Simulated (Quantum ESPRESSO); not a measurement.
# Carriers in AlN (2H polytype, cell built by hand)

Wanted: the gap, valleys, effective masses and constant-relaxation-time transport of AlN (2H polytype, cell built by hand).

Method: DFT PBEsol, scalar-relativistic, plane waves, GBRV ultrasoft pseudopotentials, in Quantum ESPRESSO 7.5.

Most raw output is cut from this account.

### 1. The structure

Symmetry: P6_3mc, No. 186, hexagonal system. The conventional cell has a = 3.112 Å, b = 3.112 Å, c = 5.082 Å, α = 90.00°, β = 90.00°, γ = 120.00°. Al has 4 N at 1.91 Å nearest. N has 4 Al at 1.91 Å nearest. Farther neighbours and most contacts between anions are not listed.

### 2. A first look on a coarse mesh

A cheap first run: it tells metal from semiconductor and sets the mesh and the occupations of what follows.

File probe.in:

```
 &control
    calculation='scf',
    prefix='x',
    outdir='./tmp',
    pseudo_dir='./pseudo',
    tprnfor=.true.,
    tstress=.true.,
    verbosity='high',
 /
 &system
    ibrav=0,
    nat=4,
    ntyp=2,
    ecutwfc=45.0,
    ecutrho=270.0,
    occupations='smearing',
    smearing='gaussian',
    degauss=0.01,
 /
 &electrons
    conv_thr=1.0d-07,
    mixing_beta=0.7,
    electron_maxstep=100,
 /
ATOMIC_SPECIES
 Al     26.9815  Al.upf
 N      14.0070  N.upf
CELL_PARAMETERS angstrom
     3.112000000    0.000000000    0.000000000
    -1.556000000    2.695071000    0.000000000
     0.000000000    0.000000000    5.081875000
ATOMIC_POSITIONS crystal
 Al     0.333333000   0.666667000   0.000000000
 Al     0.666667000   0.333333000   0.500000000
 N      0.333333000   0.666667000   0.375000000
 N      0.666667000   0.333333000   0.875000000
K_POINTS automatic
 6 6 4 0 0 0
```

On the command line:

```console
> OMP_NUM_THREADS=1 mpirun -n 4 pw.x -nk 4 -in probe.in > probe.out
```

Run time: 3.5 s. Hardware: 4 MPI ranks of Intel Xeon at 2.70GHz, shared host; peak memory 0.08 GiB.

A gap read on the k-mesh alone can miss the band edges.

This step gave:

```yaml
free_energy: -733.9100 eV
energy_per_atom: -183.4775 eV
volume_per_atom: 10.66 Å³
pressure: -3.050 GPa
gap_on_the_ground_state_mesh: 4.037 eV
```

Force by atom:

```tsv
atom	x (eV/Å)	y (eV/Å)	z (eV/Å)	size
Al1	0.000	0.000	-0.212	0.212
Al2	0.000	0.000	-0.212	0.212
N3	0.000	0.000	0.212	0.212
N4	0.000	0.000	0.212	0.212
```

The cell starts stretched (-3.0 GPa), and the mesh shows a gap of 4.04 eV.

### 3. Relaxation

Band edges move by tens of meV for each per cent of volume, so cell and ions are relaxed before anything is read from the bands.

File relax.in:

```
 &control
    calculation='vc-relax',
    prefix='x',
    outdir='./tmp',
    pseudo_dir='./pseudo',
    tprnfor=.true.,
    tstress=.true.,
    forc_conv_thr=2.0d-05,
    etot_conv_thr=1.0d-07,
    nstep=40,
 /
 &system
    ibrav=0,
    nat=4,
    ntyp=2,
    ecutwfc=45.0,
    ecutrho=270.0,
    occupations='fixed',
    nbnd=10,
 /
 &electrons
    conv_thr=1.0d-11,
    mixing_beta=0.7,
    electron_maxstep=100,
 /
 &ions
 /
 &cell
    press_conv_thr=0.1,
 /
ATOMIC_SPECIES
 Al     26.9815  Al.upf
 N      14.0070  N.upf
CELL_PARAMETERS angstrom
     3.112000000    0.000000000    0.000000000
    -1.556000000    2.695071000    0.000000000
     0.000000000    0.000000000    5.081875000
ATOMIC_POSITIONS crystal
 Al     0.333333000   0.666667000   0.000000000
 Al     0.666667000   0.333333000   0.500000000
 N      0.333333000   0.666667000   0.375000000
 N      0.666667000   0.333333000   0.875000000
K_POINTS automatic
 9 9 4 0 0 0
```

On the command line:

```console
> OMP_NUM_THREADS=1 mpirun -n 4 pw.x -nk 4 -in relax.in > relax.out
```

Wall time 18 s (4 MPI ranks); peak memory 0.08 GiB; 69 s of CPU time.

Relaxation path:

```tsv
step	energy less that of the first step (eV)	largest force (eV/Å)	volume (Å³)
1	0.0000	0.2110	42.62
2	-0.0123	0.1636	41.96
3	-0.0167	0.0965	41.80
4	-0.0189	0.0192	41.84
5	-0.0190	0.0008	41.90
6	-0.0190	0.0002	41.92
7	-0.0190	0.0002	41.92
8	-0.0188	0.0000	41.92
```

```tsv
conventional cell, symmetrised	before	after	change
a (Å)	3.112	3.115	+0.1 %
b (Å)	3.112	3.115	+0.1 %
c (Å)	5.082	4.988	-1.8 %
volume (Å³/atom)	10.66	10.48	-1.7 %
```

The atoms that moved most (Å, as changes of fractional coordinates times the final cell):

```tsv
atom	dx	dy	dz	length
Al2	0.000	0.000	-0.017	0.017
N3	0.000	0.000	0.017	0.017
N4	0.000	0.000	0.017	0.017
Al1	0.000	0.000	-0.017	0.017
```

Numbers from this step:

```yaml
free_energy: -733.9305 eV
energy_per_atom: -183.4826 eV
volume_per_atom: 10.48 Å³
pressure: 0.01200 GPa
gap_on_the_ground_state_mesh: 4.076 eV
```

The relaxation ends with a largest force of 3.0e-5 eV/Å.

### 4. Ground state

The self-consistent density of the unstrained cell, on which its band runs build.

File scf.in:

```
 &control
    calculation='scf',
    prefix='x',
    outdir='./tmp',
    pseudo_dir='./pseudo',
    tprnfor=.true.,
    tstress=.true.,
 /
 &system
    ibrav=0,
    nat=4,
    ntyp=2,
    ecutwfc=45.0,
    ecutrho=270.0,
    occupations='fixed',
    nbnd=10,
 /
 &electrons
    conv_thr=1.0d-12,
    mixing_beta=0.7,
    electron_maxstep=100,
 /
ATOMIC_SPECIES
 Al     26.9815  Al.upf
 N      14.0070  N.upf
CELL_PARAMETERS angstrom
     3.114934814    0.000000000    0.000000000
    -1.557467407    2.697612680    0.000000000
     0.000000000    0.000000000    4.988432695
ATOMIC_POSITIONS crystal
 Al     0.333333333   0.666666667  -0.003393987
 Al     0.666666667   0.333333333   0.496606013
 N      0.333333333   0.666666667   0.378393987
 N      0.666666667   0.333333333   0.878393987
K_POINTS automatic
 9 9 4 0 0 0
```

On the command line:

```console
> OMP_NUM_THREADS=1 mpirun -n 4 pw.x -nk 4 -in scf.in > scf.out
```

It took 5.5 s on 4 MPI ranks; peak memory 0.08 GiB.

At this level the gap is 4.08 eV on the k-mesh of the self-consistent run, which can miss the band edges.

### 5. Band mesh and path

A mesh of 18×18×8 points at fixed density shows where the extrema lie and feeds the interpolation.

nscf.in, as its differences from scf.in of step 4:

```diff
@@ -1,3 +1,4 @@
  &control
-    calculation='scf',
+  verbosity = 'high'
+    calculation='nscf',
     prefix='x',
@@ -5,6 +6,5 @@
     pseudo_dir='./pseudo',
-    tprnfor=.true.,
-    tstress=.true.,
  /
  &system
+  nbnd = 18
     ibrav=0,
@@ -15,5 +15,6 @@
     occupations='fixed',
-    nbnd=10,
  /
  &electrons
+  diago_full_acc = .true.
+  diago_thr_init = 1.0d-9
     conv_thr=1.0d-12,
@@ -35,2 +36,2 @@
 K_POINTS automatic
- 9 9 4 0 0 0
+ 18 18 8 0 0 0
```

On the command line:

```console
> OMP_NUM_THREADS=1 mpirun -n 4 pw.x -nk 4 -in nscf.in > nscf.out
```

Run time: 8.8 s. Hardware: 4 MPI ranks; peak memory 0.08 GiB.

This step gave:

```
gap on the band mesh : 4.076 eV
```

### 6. Bands along a path

Eigenvalues along a path through the zone show the dispersion between the points of the mesh.

A path through the symmetry points, for the eye.

bands.in, as its differences from nscf.in of step 5:

```diff
@@ -2,3 +2,3 @@
   verbosity = 'high'
-    calculation='nscf',
+    calculation='bands',
     prefix='x',
@@ -35,3 +35,12 @@
  N      0.666666667   0.333333333   0.878393987
-K_POINTS automatic
- 18 18 8 0 0 0
+K_POINTS crystal
+ 75
+   0.000000000  0.000000000  0.000000000 1
+   0.062500000  0.000000000  0.000000000 1
+   0.125000000  0.000000000  0.000000000 1
+   0.187500000  0.000000000  0.000000000 1
+   0.250000000  0.000000000  0.000000000 1
+   0.312500000  0.000000000  0.000000000 1
+   0.375000000  0.000000000  0.000000000 1
+   0.437500000  0.000000000  0.000000000 1
+      [... 67 more points cut here ...]
```

On the command line:

```console
> OMP_NUM_THREADS=1 mpirun -n 4 pw.x -nk 4 -in bands.in > bands.out
```

The job ended after 4.6 s (4 MPI ranks; peak memory 0.08 GiB; 17 s of CPU time).

Electronic bands along the path, in eV, zero at the Fermi or highest occupied level of the dense run; v1 is the highest filled band, c1 the lowest empty one:

```tsv
point	v4	v3	v2	v1	c1	c2	c3	c4
Γ	-0.89	-0.21	-0.21	0.00	4.08	6.48	10.45	10.94
halfway	-2.50	-1.61	-0.45	-0.43	6.04	7.43	7.93	9.84
M	-3.41	-2.15	-1.83	-0.71	5.64	5.67	8.00	10.13
halfway	-3.16	-3.08	-1.92	-1.57	5.36	6.98	8.69	9.91
K	-3.86	-2.51	-2.44	-2.44	4.88	8.21	9.52	9.52
halfway	-3.43	-1.74	-0.92	-0.61	6.69	7.31	8.38	8.95
Γ	-0.89	-0.21	-0.21	0.00	4.08	6.48	10.45	10.94
halfway	-0.79	-0.79	-0.32	-0.32	5.04	6.61	10.11	10.91
A	-0.56	-0.56	-0.56	-0.56	6.32	6.32	10.11	10.11
halfway	-1.64	-1.64	-1.07	-1.07	6.37	6.37	9.32	9.32
L	-1.51	-1.51	-1.40	-1.40	5.15	5.15	9.05	9.05
halfway	-2.81	-2.81	-0.96	-0.96	6.00	6.00	9.02	9.02
H	-3.95	-3.95	-0.83	-0.83	7.27	7.27	7.65	7.65
halfway	-1.88	-1.88	-1.26	-1.26	6.57	6.57	9.30	9.30
A	-0.56	-0.56	-0.56	-0.56	6.32	6.32	10.11	10.11
jump to L	-1.51	-1.51	-1.40	-1.40	5.15	5.15	9.05	9.05
halfway	-2.62	-1.97	-1.24	-0.97	4.91	5.73	9.15	9.27
M	-3.41	-2.15	-1.83	-0.71	5.64	5.67	8.00	10.13
jump to H	-3.95	-3.95	-0.83	-0.83	7.27	7.27	7.65	7.65
halfway	-4.52	-3.01	-1.52	-1.52	5.73	8.07	8.49	8.49
K	-3.86	-2.51	-2.44	-2.44	4.88	8.21	9.52	9.52
```

The path shows a direct gap of 4.08 eV (valence top at Γ, conduction bottom at Γ).

### 7. Locating the extrema

An extremum need not lie on a mesh point. Small steps around each candidate give slope and curvature, and a Newton step moves towards the true extremum.

Changes to bands.in since step 6:

```diff
@@ -36,11 +36,21 @@
 K_POINTS crystal
- 75
-   0.000000000  0.000000000  0.000000000 1
-   0.062500000  0.000000000  0.000000000 1
-   0.125000000  0.000000000  0.000000000 1
-   0.187500000  0.000000000  0.000000000 1
-   0.250000000  0.000000000  0.000000000 1
-   0.312500000  0.000000000  0.000000000 1
-   0.375000000  0.000000000  0.000000000 1
-   0.437500000  0.000000000  0.000000000 1
-      [... 67 more points cut here ...]
+ 19
+   0.000000000 -0.500000000  0.375000000 1
+   0.032075015 -0.516037508  0.375000000 1
+   0.000000000 -0.472222222  0.375000000 1
+   0.000000000 -0.500000000  0.426366742 1
+   0.022680461 -0.491698375  0.375000000 1
+   0.022680461 -0.530982085  0.375000000 1
+   0.022680461 -0.511340230  0.411321772 1
+   0.022680461 -0.511340230  0.338678228 1
+   0.000000000 -0.480358145  0.411321772 1
+   0.000000000 -0.480358145  0.338678228 1
+  -0.032075015 -0.483962493  0.375000000 1
+   0.000000000 -0.527777778  0.375000000 1
+   0.000000000 -0.500000000  0.323633258 1
+  -0.022680461 -0.508301625  0.375000000 1
+  -0.022680461 -0.469017915  0.375000000 1
+  -0.022680461 -0.488659770  0.338678228 1
+  -0.022680461 -0.488659770  0.411321772 1
+   0.000000000 -0.519641855  0.338678228 1
+   0.000000000 -0.519641855  0.411321772 1
```

Run time: 2.4 s. Hardware: 4 MPI ranks; peak memory 0.08 GiB.

### 8. Locating the extrema

File bands.in:

```
 &control
  verbosity = 'high'
    calculation='bands',
    prefix='x',
    outdir='./tmp',
    pseudo_dir='./pseudo',
 /
 &system
  nbnd = 18
    ibrav=0,
    nat=4,
    ntyp=2,
    ecutwfc=45.0,
    ecutrho=270.0,
    occupations='fixed',
 /
 &electrons
  diago_full_acc = .true.
  diago_thr_init = 1.0d-9
    conv_thr=1.0d-12,
    mixing_beta=0.7,
    electron_maxstep=100,
 /
ATOMIC_SPECIES
 Al     26.9815  Al.upf
 N      14.0070  N.upf
CELL_PARAMETERS angstrom
     3.114934814    0.000000000    0.000000000
    -1.557467407    2.697612680    0.000000000
     0.000000000    0.000000000    4.988432695
ATOMIC_POSITIONS crystal
 Al     0.333333333   0.666666667  -0.003393987
 Al     0.666666667   0.333333333   0.496606013
 N      0.333333333   0.666666667   0.378393987
 N      0.666666667   0.333333333   0.878393987
K_POINTS crystal
 19
   0.000000000 -0.500000000  0.335707119 1
   0.010691672 -0.505345836  0.335707119 1
   0.000000000 -0.490740741  0.335707119 1
   0.000000000 -0.500000000  0.352829366 1
   0.007560154 -0.497232792  0.335707119 1
   0.007560154 -0.510327362  0.335707119 1
   0.007560154 -0.503780077  0.347814376 1
   0.007560154 -0.503780077  0.323599861 1
   0.000000000 -0.493452715  0.347814376 1
   0.000000000 -0.493452715  0.323599861 1
  -0.010691672 -0.494654164  0.335707119 1
   0.000000000 -0.509259259  0.335707119 1
   0.000000000 -0.500000000  0.318584871 1
  -0.007560154 -0.502767208  0.335707119 1
  -0.007560154 -0.489672638  0.335707119 1
  -0.007560154 -0.496219923  0.323599861 1
  -0.007560154 -0.496219923  0.347814376 1
   0.000000000 -0.506547285  0.323599861 1
   0.000000000 -0.506547285  0.347814376 1
```

Run time: 2.4 s. Hardware: 4 MPI ranks; peak memory 0.08 GiB; 8.3 s of CPU time.

### 9. Curvature at the band edges

Central differences along 13 directions give the curvature at each extremum. Two step lengths are used, which the caption names.

File bands.in:

```
 &control
  verbosity = 'high'
    calculation='bands',
    prefix='x',
    outdir='./tmp',
    pseudo_dir='./pseudo',
 /
 &system
  nbnd = 18
    ibrav=0,
    nat=4,
    ntyp=2,
    ecutwfc=45.0,
    ecutrho=270.0,
    occupations='fixed',
 /
 &electrons
  diago_full_acc = .true.
  diago_thr_init = 1.0d-9
    conv_thr=1.0d-12,
    mixing_beta=0.7,
    electron_maxstep=100,
 /
ATOMIC_SPECIES
 Al     26.9815  Al.upf
 N      14.0070  N.upf
CELL_PARAMETERS angstrom
     3.114934814    0.000000000    0.000000000
    -1.557467407    2.697612680    0.000000000
     0.000000000    0.000000000    4.988432695
ATOMIC_POSITIONS crystal
 Al     0.333333333   0.666666667  -0.003393987
 Al     0.666666667   0.333333333   0.496606013
 N      0.333333333   0.666666667   0.378393987
 N      0.666666667   0.333333333   0.878393987
K_POINTS crystal
 212
   0.000000000  0.000000000  0.000000000 1
   0.003966058 -0.001983029  0.000000000 1
   0.000000000  0.003434707  0.000000000 1
   0.000000000  0.000000000  0.006351470 1
   0.002804427  0.001026491  0.000000000 1
   0.002804427 -0.003830918  0.000000000 1
   0.002804427 -0.001402213  0.004491167 1
   0.002804427 -0.001402213 -0.004491167 1
      [... 204 more points cut here ...]
```

Elapsed: 10 s, on 4 MPI ranks; peak memory 0.08 GiB; 39 s of CPU time.

Numbers from this step:

| Item | Value |
| --- | --- |
| gap | 4.076 eV |
| least direct gap at the extrema | 4.076 eV |

Principal masses from central differences at 0.008 and 0.03 1/Å; none where several bands meet, where no mass tensor could be fitted or where the gap at the point is too small for a parabola; 0.04 and 0.08 1/Å away from Γ, extrapolated to zero step, since the plane-wave count jumps with k. Band extrema:

```tsv
band	point	k1	k2	k3	valleys in the zone	degeneracy	E - E_VBM (eV)	direct gap there (eV)	m1 (m_e)	m2 (m_e)	m3 (m_e)	DOS mass of one valley (m_e)	conductivity mass (m_e)	non-parabolicity (1/eV)
conduction	Γ	0	0	0	1	1	4.076	4.076	0.287	0.299	0.299	0.295	0.295	-
conduction	(0,-0.5,0.34)	0	0.5	0.3369	6	1	4.798	5.908	0.393	0.432	0.831	0.521	0.495	-
conduction	K	0.3333	0.3333	0	2	1	4.879	7.319	0.39	0.631	0.631	0.538	0.523	-
valence	Γ	0	0	0	1	1	0	4.076	0.241	4.44	4.44	1.68	0.652	-
```

Cartesian directions of the cell. Directional masses, by row:

```tsv
band	point	branch from the edge	offset from the edge (eV)	m along 100 (m_e)	m along 010 (m_e)	m along 001 (m_e)	m along 110 (m_e)	m along 101 (m_e)	m along 011 (m_e)	m along 111 (m_e)
conduction	Γ	1	0	0.299	0.299	0.287	0.299	0.293	0.293	0.295
conduction	(0,-0.5,0.34)	1	0	0.432	0.831	0.393	0.569	0.411	0.533	0.495
conduction	K	1	0	0.631	0.631	0.39	0.631	0.482	0.482	0.523
valence	Γ	1	0	4.23	4.22	0.24	4.23	0.455	0.455	0.662
```

The refined gap is 4.076 eV, within a few meV of the value on the ground-state mesh.

(Part 1 of 2 ends here.)

[Launcher and loader lines and one remark on files are left out of these logs.]

[Logs are printed without paths, hosts, clocks, repeated set-up lines and the standing remarks that a program may print on its own settings, such as how far it seeks lower states.]

[Hosts, paths, dates, database ids (printed as entryN), source tags and the programs' standing remarks are cut or masked in the printed files.]
